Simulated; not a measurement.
## The VSi2N4 monolayer between two gates

How does the VSi2N4 monolayer take up charge from its gate?

Program: an electronic-structure code. Level of theory: plane-wave DFT, PBE-D3(BJ), built-in PAW, in the first sound run; inputs show where later runs differ. Results are calculated unless marked as measured.

## 1. The structure

The cell holds 7 atoms: 4 N, 2 Si and 1 V. Its edges and angles: a = 2.920 Å, b = 2.920 Å, c = 44.631 Å, α = 90.0°, β = 90.0°, γ = 120.0°. Vacuum lies along c.

Structure file:

```xyz
7
Lattice="2.9200 0.0000 0.0000 -1.4600 2.5288 0.0000 0.0000 0.0000 44.6308" Properties=species:S:1:pos:R:3
N     0.0000    0.0000   18.9000
Si    0.0000    1.6859   19.3694
N     0.0000    1.6859   21.1194
V     0.0000    0.0000   22.3154
N     0.0000    1.6859   23.5114
Si    0.0000    1.6859   25.2614
N     0.0000    0.0000   25.7308
```

## 2. Relaxing the slab

The starting cell is a guess, so the in-plane lattice and the atoms are relaxed first, with the slab cut off from its images along the normal.

The input, input.yaml:

```yaml
crystal:
  lattice:
    - [2.92, 0.0, 0.0]
    - [-1.46, 2.5287941791, 0.0]
    - [0.0, 0.0, 44.6308141166]
  atoms:
    - { symbol: "N", position: [0.0, 0.0, 0.423474238] }
    - { symbol: Si, position: [0.3333333333, 0.6666666667, 0.4339923585] }
    - { symbol: "N", position: [0.3333333333, 0.6666666667, 0.4732029361] }
    - { symbol: V, position: [0.0, 0.0, 0.5], spin: 1.0 }
    - { symbol: "N", position: [0.3333333333, 0.6666666667, 0.5267970639] }
    - { symbol: Si, position: [0.3333333333, 0.6666666667, 0.5660076415] }
    - { symbol: "N", position: [0.0, 0.0, 0.576525762] }
  periodic: [true, true, false]
magnetization:
  spin_polarized: true
kpoints:
  mp_grid: { grid: [12, 12, 1] }
hamiltonian:
  xc: pbe
  dispersion: d3bj
scf:
  occupations: { method: fermi_dirac, width: 0.05 }
  convergence: { dr2_threshold: 1.0e-09 }
relax:
  f_tol: 0.004
  max_steps: 90
  cell: {}
output:
  write_potential: true
  write_density: true
  volumetric_format: npy
```

Launch:

```console
dft run input.yaml --threads 4 --pin off --max-ram 12288MiB --backend cpu --events-out ev --progress --plain --runs-dir out
```

Numbers of over 12 decimals in the logs are rounded to 6 here.

Output:

```text
Warning: relax.cell: scf.convergence.dr2_threshold = 1e-9 eV is looser than the 2.47108561653e-10 eV advised for a relaxation that steers and ends on the stress (1e-10 eV for each atom of the cell: 7, times the square of relax.cell.stress_2d_tol = 0.05 N/m over 16.8 Å (the atoms' height at the walk's start and 5 Å past either face), 2.971e-2 GPa, over a crystal's default 0.05). What an SCF threshold leaves in a stress goes as its square root, and in the free energy as the threshold itself, and one threshold admits the most on a small cell: [figures from the program's tests cut] Set scf.convergence.dr2_threshold to 2.47108561653e-10 eV or tighter. [rest of the remark cut]
Engine: dft, x86_64-unknown-linux-gnu
Pseudopotentials: kind: paw
Pseudopotential: N, paw, valence charge 5, recommended cutoff 420 eV (normal), N.paw
Pseudopotential: Si, paw, valence charge 4, recommended cutoff 420 eV (normal), Si.paw
Pseudopotential: V, paw, valence charge 13, recommended cutoff 420 eV (normal), V.paw
Functional definition: PBE
  parameter kappa = 0.804
  parameter beta = 0.066725
  exchange = pbe_x(kappa = kappa, mu = beta*pi^2/3)
  correlation = pbe_c(beta = beta)
Crystal: 7 atoms, lattice volume = 329.557 Å³
Basis set: ecut = 420 eV, 6389 PW (Γ), exchange–correlation on 40×40×600 points (8 copies of the dense FFT grid, shifted against one another)
Bands: 28, of which v1, the nominal top of the filled ones, is band 21 counted from 1 (20 counted from 0)
Symmetry: 12 space group operations
Space group: P-6m2 (ITA 187), of the structure as read, at distance tolerance 6.9e-5 Å
Magnetic group: BNS 187.209 (UNI 1439), of the structure as read, at distance tolerance 6.9e-5 Å
k-points: 19 of 144 (time reversal used)
Non-local potential: N, projectors of the file, l = 0: 2, l = 1: 2, l = 2: 1
Non-local potential: Si, projectors of the file, l = 0: 2, l = 1: 2, l = 2: 2
Non-local potential: V, projectors of the file, l = 0: 3, l = 1: 2, l = 2: 3, l = 3: 1
PAW form: soft (Blöchl's): semilocal exchange-correlation on the pseudo side does not see the compensation charge
PAW one-centre angular grid: N, 110 points (default); XC on 64 Gauss nodes
PAW one-centre angular grid: Si, 110 points (default); XC on 64 Gauss nodes
PAW one-centre angular grid: V, 590 points (default); XC on 64 Gauss nodes
Initial density: superposition of atomic densities (neutral atoms: chi_scale 0, normalization atom)
Starting moments: Σ|m| = 1 μB on 1 of 7 sites
Initial wavefunctions: pseudopotential atomic-orbital guess
Functional: x = pbe(κ = 0.804, μ = 0.219515), c = pbe(β = 0.066725)
SCF iter   1: F=—  HF=-5737.099106 eV  |F-HF|=—  |Δ(HF+E_count)|=         —  Δρ=4.71e-2 (↑4.71e-2 ↓4.55e-2)  dr2=3.13e1  dr2_m=5.47e-2  M=0.918 μB ∫|m|=0.988 μB  β_m=0.30  ethr=3.10e-3  ⟨swp⟩=14.8  Hψ=9144  notcnv=0
Mixer restart at iter 1: flushing history
preconditioner: auto → Resta (q_TF=auto, 1.928 Å⁻¹)  ε∞=1.9  [insulator: Δε(μ)=0.193 eV  Ē_g=12.308 eV  σ=0.050 eV  W_gap=0.69  n_scr=26 (ndim 8)  ℏωp=11.8 eV  f_vac=0.757  D(μ)=0.94/eV (n_scr^D=10)  ε∞_Penn≈1.9  vacuum switching on, ρ_ref=1.1e-2 e/Å³]
spin=Collinear: Resta preconditioning applied to the charge; magnetization (m = ρ↑ − ρ↓) channel mixes plain (no charge-response kernel on spin).
SCF iter   2: F=—  HF=-5728.312819 eV  |F-HF|=—  |Δ(HF+E_count)|=    8.79e0  Δρ=1.51e-2 (↑1.47e-2 ↓1.51e-2)  dr2=3.19e0  dr2_m=2.18e-2  M=0.917 μB ∫|m|=1.048 μB  β_m=0.34  ethr=3.10e-3  ⟨swp⟩=5.4  Hψ=3644  notcnv=0  defer=85
SCF iter   3: F=—  HF=-5727.850328 eV  |F-HF|=—  |Δ(HF+E_count)|=   4.62e-1  Δρ=8.69e-3 (↑8.69e-3 ↓8.53e-3)  dr2=5.87e-1  dr2_m=1.10e-2  M=0.942 μB ∫|m|=1.081 μB  β_m=0.48  ethr=3.10e-3  ⟨swp⟩=3.6  Hψ=2352  notcnv=0  defer=81
SCF iter   4: F=—  HF=-5728.008209 eV  |F-HF|=—  |Δ(HF+E_count)|=   1.58e-1  Δρ=3.67e-3 (↑3.67e-3 ↓3.17e-3)  dr2=9.80e-2  dr2_m=3.41e-3  M=0.975 μB ∫|m|=1.130 μB  β_m=0.57  ethr=1.43e-3  ⟨swp⟩=3.3  Hψ=2288  notcnv=0  defer=77
SCF iter   5: F=—  HF=-5728.074836 eV  |F-HF|=—  |Δ(HF+E_count)|=         —  Δρ=1.04e-3 (↑7.05e-4 ↓1.04e-3)  dr2=2.09e-3  dr2_m=1.48e-3  M=0.994 μB ∫|m|=1.196 μB  β_m=0.57  ethr=2.39e-4  ⟨swp⟩=3.9  Hψ=2666  notcnv=0  defer=77
SCF iter   6: F=—  HF=-5728.075092 eV  |F-HF|=—  |Δ(HF+E_count)|=   2.57e-4  Δρ=6.06e-4 (↑6.06e-4 ↓3.61e-4)  dr2=1.04e-3  dr2_m=5.49e-4  M=0.995 μB ∫|m|=1.209 μB  β_m=0.71  ethr=5.10e-6  ⟨swp⟩=3.8  Hψ=3004  notcnv=0  defer=77
SCF iter   7: F=—  HF=-5728.075452 eV  |F-HF|=—  |Δ(HF+E_count)|=   3.60e-4  Δρ=3.40e-4 (↑2.48e-4 ↓3.40e-4)  dr2=1.05e-3  dr2_m=1.15e-4  M=0.995 μB ∫|m|=1.217 μB  β_m=0.66  ethr=2.53e-6  ⟨swp⟩=2.8  Hψ=1984  notcnv=0  defer=77
SCF iter   8: F=—  HF=-5728.075313 eV  |F-HF|=—  |Δ(HF+E_count)|=   1.39e-4  Δρ=1.18e-4 (↑3.67e-5 ↓1.18e-4)  dr2=6.25e-5  dr2_m=1.03e-5  M=0.996 μB ∫|m|=1.224 μB  β_m=0.83  ethr=2.53e-6  ⟨swp⟩=2.7  Hψ=1771  notcnv=0  defer=77
SCF iter   9: F=—  HF=-5728.075607 eV  |F-HF|=—  |Δ(HF+E_count)|=   2.94e-4  Δρ=4.36e-5 (↑4.36e-5 ↓1.83e-5)  dr2=5.91e-6  dr2_m=2.12e-6  M=0.996 μB ∫|m|=1.227 μB  β_m=0.80  ethr=1.53e-7  ⟨swp⟩=3.3  Hψ=2383  notcnv=0  defer=77
SCF iter  10: F=—  HF=-5728.075606 eV  |F-HF|=—  |Δ(HF+E_count)|=   5.94e-7  Δρ=1.67e-5 (↑1.67e-5 ↓5.43e-6)  dr2=2.25e-6  dr2_m=1.06e-7  M=0.996 μB ∫|m|=1.228 μB  β_m=0.88  ethr=1.44e-8  ⟨swp⟩=3.0  Hψ=2096  notcnv=0  defer=77
SCF iter  11: F=—  HF=-5728.075606 eV  |F-HF|=—  |Δ(HF+E_count)|=   1.35e-7  Δρ=4.26e-6 (↑4.26e-6 ↓2.19e-6)  dr2=1.58e-7  dr2_m=4.58e-9  M=0.996 μB ∫|m|=1.228 μB  β_m=0.94  ethr=5.48e-9  ⟨swp⟩=2.5  Hψ=1659  notcnv=0  defer=77
SCF iter  12: F=—  HF=-5728.075606 eV  |F-HF|=—  |Δ(HF+E_count)|=   9.56e-9  Δρ=1.09e-6 (↑1.09e-6 ↓7.81e-7)  dr2=1.01e-8  dr2_m=1.31e-10  M=0.996 μB ∫|m|=1.228 μB  β_m=0.97  ethr=3.86e-10  ⟨swp⟩=2.9  Hψ=2250  notcnv=0  defer=77
SCF iter  13: F=—  HF=-5728.075606 eV  |F-HF|=—  |Δ(HF+E_count)|=   1.40e-9  Δρ=2.25e-7 (↑2.25e-7 ↓1.71e-7)  dr2=4.25e-10  dr2_m=9.84e-12  M=0.996 μB ∫|m|=1.228 μB  β_m=0.88  ethr=2.45e-11  ⟨swp⟩=3.5  Hψ=2226  notcnv=0  defer=77
SCF iter  14: F=-5728.075606 eV  HF=-5728.075606 eV  |F-HF|=1.66e-10  |Δ(HF+E_count)|=  1.66e-10  Δρ=1.25e-7 (↑1.13e-7 ↓1.25e-7)  dr2=2.70e-10  dr2_m=3.32e-12  M=0.996 μB ∫|m|=1.228 μB  ethr=1.04e-12  ⟨swp⟩=8.2  Hψ=8142  notcnv=0
SCF 1 converged in 14 iterations: F = -5728.075606 eV  dr2 = 2.70e-10
  greatest PAW one-centre occupation: 1.000 electrons in one spin orbital (limit 2), on the V atom at site 3 (counted from 0), in its partial waves of l = 0
[...]
relax step   7: F+E_penalty+E_count = -5728.25570206 eV  Δ(F+E_penalty+E_count) = -1.897e-5 eV  max|allowed force component| = 5.467e-5 eV/Å  Δτ_max = 0.0007 Å  P = -0.000 N/m  Ω = 317.704 Å³  energy of the carried Pulay correction = +8.150e-3 eV  fix = [c, alpha, beta]  reactions: c +0.000 N/m  (7 SCF iters, accepted)
[...]
relax step   8: F+E_penalty+E_count = -5728.24913160 eV  Δ(F+E_penalty+E_count) = +6.570e-3 eV  max|allowed force component| = 3.881e-4 eV/Å  Δτ_max = 0.0000 Å  P = -0.184 N/m  Ω = 317.704 Å³  fix = [c, alpha, beta]  reactions: c +0.000 N/m  stress off target by 1.84e-1 N/m on what of the cell is left free  SCF on the basis re-selected at this cell (its energy is not comparable with the rows above)  (9 SCF iters)
[...]
relax step   9: F+E_penalty+E_count = -5728.24927622 eV  Δ(F+E_penalty+E_count) = -1.446e-4 eV  max|allowed force component| = 1.163e-3 eV/Å  Δτ_max = 0.0004 Å  P = -0.004 N/m  Ω = 317.531 Å³  energy of the carried Pulay correction = +1.219e-4 eV  fix = [c, alpha, beta]  reactions: c +0.000 N/m  (8 SCF iters, accepted)
iter 1 solved again at ethr=1.38e-7 eV; its pass at ethr=3.10e-3 eV (dr2=5.66e-5 eV) is discarded
SCF iter   1: F=—  HF=-5728.249184 eV  |F-HF|=—  |Δ(HF+E_count)|=         —  Δρ=9.46e-7 (↑9.36e-7 ↓9.46e-7)  dr2=3.36e-9  dr2_m=6.10e-11  M=0.970 μB ∫|m|=1.150 μB  β_m=0.65  ethr=1.38e-7  ⟨swp⟩=6.9  Hψ=15080  notcnv=0
eigensolver tolerance schedule: the retry pair's looser diagonalisation over-reported the residual by 16864.86 of it (diagonalisation noise at 3.02 of the residual, at the tolerance the schedule requests for it); recorded, not acted on — ethr = c·dr2/N_el stays at c = 1.0e-1
preconditioner: auto → LDOS  [metal: Δε(μ)=0.074 eV  Ē_g=11.145 eV  σ=0.050 eV  W_gap=0.34  n_scr=26 (ndim 8)  ℏωp=12.0 eV  f_vac=0.768  D(μ)=0.48/eV (n_scr^D=6)]
spin=Collinear: LDOS preconditioning applied to the charge; magnetization (m = ρ↑ − ρ↓) channel mixes plain (no charge-response kernel on spin).
SCF iter   2: F=—  HF=-5728.249153 eV  |F-HF|=—  |Δ(HF+E_count)|=   3.04e-5  Δρ=7.24e-7 (↑7.24e-7 ↓6.37e-7)  dr2=4.85e-9  dr2_m=3.75e-11  M=0.970 μB ∫|m|=1.150 μB  β_m=0.30  ethr=8.19e-12  ⟨swp⟩=6.5  Hψ=4637  notcnv=0
SCF iter   3: F=—  HF=-5728.249153 eV  |F-HF|=—  |Δ(HF+E_count)|=   1.71e-9  Δρ=4.75e-7 (↑4.75e-7 ↓4.51e-7)  dr2=1.11e-9  dr2_m=9.16e-12  M=0.970 μB ∫|m|=1.150 μB  β_m=0.65  ethr=8.19e-12  ⟨swp⟩=2.5  Hψ=1829  notcnv=0
SCF iter   4: F=—  HF=-5728.249153 eV  |F-HF|=—  |Δ(HF+E_count)|=  1.02e-10  Δρ=4.51e-7 (↑4.51e-7 ↓3.68e-7)  dr2=2.46e-9  dr2_m=1.32e-11  M=0.970 μB ∫|m|=1.150 μB  β_m=0.57  ethr=2.71e-12  ⟨swp⟩=2.7  Hψ=2217  notcnv=0
SCF iter   5: F=-5728.249153 eV  HF=-5728.249153 eV  |F-HF|=2.66e-10  |Δ(HF+E_count)|=   1.08e-9  Δρ=2.58e-7 (↑2.58e-7 ↓2.12e-7)  dr2=7.04e-10  dr2_m=4.94e-12  M=0.970 μB ∫|m|=1.150 μB  ethr=2.44e-12  ⟨swp⟩=14.1  Hψ=8897  notcnv=0
SCF 10 converged in 5 iterations: F = -5728.249153 eV  dr2 = 7.04e-10
relax step  10: F+E_penalty+E_count = -5728.24915322 eV  Δ(F+E_penalty+E_count) = +1.230e-4 eV  max|allowed force component| = 1.177e-3 eV/Å  Δτ_max = 0.0000 Å  P = -0.006 N/m  Ω = 317.531 Å³  fix = [c, alpha, beta]  reactions: c +0.000 N/m  stress off target by 6.19e-3 N/m on what of the cell is left free  SCF on the basis re-selected at this cell (its energy is not comparable with the rows above)  (5 SCF iters)
basis re-selected at this cell: Δ(F+E_penalty+E_count) = +1.230e-4 eV, ΔP = -0.002 N/m vs the last step (what re-selecting the basis moved, of the pressure what is left beyond the Pulay correction that the steps carried, after the strain that the cell walked since its last selection, with what the two solves' SCF thresholds leave and, on support functions, any second-order correction that the steps lacked; it is no m [...]
WARN: The output density's exchange-correlation potential varies sharply where the density is thin. Do not read a vacuum level from v_tot or v_xc, or from such a field of the output density. On a cell that repeats whose density bears no net charge and no dipole along the vacuum's axis use v_es (v_loc + v_h of the components); under efield.dipole_correction with no amplitude use v_es + v_field, which holds any externa [...]
SCF converged after 5 iterations
Magnetization: 0.9705 μB (20.9852 up, 20.0148 down)
Absolute magnetization: 1.1504 μB (∫|ρ↑−ρ↓|, with the PAW one-centre terms)
Spin contamination: 0.0134 ħ² per cell (⟨S²⟩ above its minimum at these occupations)
Per-site moments (μB) at R_I (Å): [(0.00274736, 0.717572), (0.00282708, 0.717572), (-0.036375, 0.722177), (0.723962, 0.834181), (-0.036375, 0.722177), (0.00282708, 0.717572), (0.00274736, 0.717572)]
Free energy (F): -5728.249153 eV
Harris-Foulkes:  -5728.249153 eV  (|F-HF|=2.66e-10)
Internal energy: -5728.244314 eV  (E = F + TS)
E sigma→0 (E₀):  -5728.246734 eV
Entropy (-TS):   -0.004839 eV (-0.691 meV/atom)
Fermi energy:    -5.517778 eV
--- Per-component energies (eV) ---
  E_band       = -831.369701
  E_kinetic    = 960.455915
  E_local      = -185199.858266  (includes V_loc(G=0)·N_el)
  E_nonlocal   = 182.493148
  E_hartree    = 92037.678799
  E_xc         = -487.142314
  E_vxc        = -572.437873  (∫ρ·V_xc dr)
  E_paw        = -2646.755579  (= ΣΔE_a)
  E_vpaw       = -277.380860  (= ΣTr[D̂ρ^β])
  E_aug_tail   = 0.000674  (compensation charges beyond the density's cutoff)
  E_ewald      = 89426.670398
  E_disp       = -1.787090  (pairwise vdW)
  E_smearing   = -0.004839  (= −TS)
  E_closure    = 0.000000  (closes the sum)
  Σ components = -5728.249153   (vs F -5728.249153, Δ=0.00e0)
--- Forces (eV/Å), atoms counted from 1 ---
  atom   1  N      0.00000000    -0.00000000    -0.00044585
  atom   2  Si     0.00000000     0.00000000     0.00020287
  atom   3  N     -0.00000000    -0.00000000     0.00117671
  atom   4  V     -0.00000000    -0.00000000     0.00000000
  atom   5  N      0.00000000    -0.00000000    -0.00117671
  atom   6  Si    -0.00000000     0.00000000    -0.00020287
  atom   7  N      0.00000000    -0.00000000     0.00044585
  max |Σ_I F_I| component: 2.59e-16 eV/Å
--- 2D stress c σ (N/m, compression-positive) ---
       -0.006186       0.000000       0.000000
        0.000000      -0.006186       0.000000
        0.000000       0.000000       0.000000
  P = ½ c Tr σ = -0.0062 N/m
--- Band table (eV; the first three rows and the last of 38) ---
  k-point 0 ↑: bands = [... 17 lower, -7.4307, -7.4137, -7.4137, -5.4990, -2.9803, -2.9803, -2.9008, -2.9008, ... 3 higher]
  k-point 1 ↑: bands = [... 17 lower, -7.6845, -7.5422, -7.2351, -5.5733, -3.0733, -3.0667, -2.9750, -2.8433, ... 3 higher]
  k-point 2 ↑: bands = [... 17 lower, -8.0290, -7.8589, -7.2965, -5.8724, -3.2879, -3.1761, -3.0864, -2.5162, ... 3 higher]
  k-point 18 ↓: bands = [... 17 lower, -9.2015, -7.5373, -6.9235, -5.0497, -3.4228, -2.5128, -2.1828, -1.5828, ... 3 higher]
  the weakly bound empty levels are not read free of the cell's end (no_gap_told)
--- Relaxed structure (8 steps of the walk, 7 accepted, 2 SCFs on fresh bases) ---
  F+E_penalty+E_count = -5728.24915322 eV   max|allowed force component| = 1.177e-3 eV/Å   (the final SCF, on the basis selected at the relaxed cell)
  cell:  # Å, volume = 317.5307 Å³
    - [2.866224, 0.0, 0.0]
    - [-1.433112, 2.482223, 0.0]
    - [0.0, 0.0, 44.6308141166]
  atoms:
    - { symbol: N, position: [1.0573552618555006e-17, -5.1357255561990603e-17, 0.422711] }
    - { symbol: Si, position: [0.333333, 0.666667, 0.434729] }
    - { symbol: N, position: [0.333333, 0.666667, 0.473956] }
    - { symbol: V, position: [1.0573552618555e-17, -5.1357255561990615e-17, 0.500000] }
    - { symbol: N, position: [0.333333, 0.666667, 0.526044] }
    - { symbol: Si, position: [0.333333, 0.666667, 0.565271] }
    - { symbol: N, position: [1.0573552618555006e-17, -5.1357255561990603e-17, 0.577289] }
```

Wall time 100 s (4 threads of Intel Xeon Platinum 8559C (Emerald Rapids), shared host); peak memory 0.85 GiB; 6 min of CPU time.

Step by step:

| step | energy less that of the first step (eV) | largest force component (eV/Å) | volume (Å³) |
| --- | --- | --- | --- |
| 1 | 0.0000 | 1.0528 | 329.56 |
| 2 | -0.1620 | 0.2337 | 321.85 |
| 3 | -0.1798 | 0.0706 | 317.51 |
| 4 | -0.1796 | 0.1423 | 317.30 |
| 5 | -0.1801 | 0.0150 | 317.62 |
| 6 | -0.1801 | 0.0049 | 317.72 |
| 7 | -0.1801 | 0.0001 | 317.70 |
| 8* | -0.1735 | 0.0004 | 317.70 |
| 9 | -0.1737 | 0.0012 | 317.53 |
| 10* | -0.1735 | 0.0012 | 317.53 |

Relaxation steps marked * repeat the geometry before them on a plane-wave basis chosen anew for their cell, so energy and pressure can jump there. Relaxation step 4 was tried and not accepted.

Forces are held to the 12 operations that the run works with; a distortion that breaks them can't arise in this run.

| cell as run | before | after | change |
| --- | --- | --- | --- |
| a (Å) | 2.920 | 2.866 | -1.8 % |
| b (Å) | 2.920 | 2.866 | -1.8 % |

The atoms that moved most (Å, along periodic axes as changes of fractional coordinates times the final cell, across vacuum about the mean position):

| atom | dx | dy | dz | length |
| --- | --- | --- | --- | --- |
| N7 | 0.000 | 0.000 | 0.034 | 0.034 |
| N1 | 0.000 | 0.000 | -0.034 | 0.034 |
| N3 | 0.000 | 0.000 | 0.034 | 0.034 |
| N5 | 0.000 | 0.000 | -0.034 | 0.034 |
| Si2 | 0.000 | 0.000 | 0.033 | 0.033 |
| Si6 | 0.000 | 0.000 | -0.033 | 0.033 |

Final coordinates:

```xyz
7
Lattice="2.8662 0.0000 0.0000 -1.4331 2.4822 0.0000 0.0000 0.0000 44.6308" Properties=species:S:1:pos:R:3
N     0.0000    0.0000   18.8659
Si    0.0000    1.6548   19.4023
N     0.0000    1.6548   21.1530
V     0.0000    0.0000   22.3154
N     0.0000    1.6548   23.4778
Si    0.0000    1.6548   25.2285
N     0.0000    0.0000   25.7649
```

Numbers from this step:

```yaml
energy_at_zero_smearing: -5728.2467 eV
total_moment: 0.9705 μB
site_moments: 0.002747, 0.002827, -0.03637, 0.7240, -0.03637, 0.002827, 0.002747 μB
```

Site moment by atom:

| atom | site moment (μB) |
| --- | --- |
| N1 | 0.003 |
| Si2 | 0.003 |
| N3 | -0.036 |
| V4 | 0.724 |
| N5 | -0.036 |
| Si6 | 0.003 |
| N7 | 0.003 |

The lattice constant a goes from 2.920 to 2.866 Å.

(Continued in part 2 of 4.)

[Logs are printed without paths, hosts, clocks, repeated set-up lines and the standing remarks that a program may print on its own settings, such as how far it seeks lower states.]

[Hosts, paths, dates, database ids (printed as entryN), source tags and the programs' standing remarks are cut or masked in the printed files.]

[Maps of the electrostatic potential energy from the program leave out the sawtooth potential of an applied field or a dipole correction, so their vacuum need not be flat; planar profiles and work functions include it.]
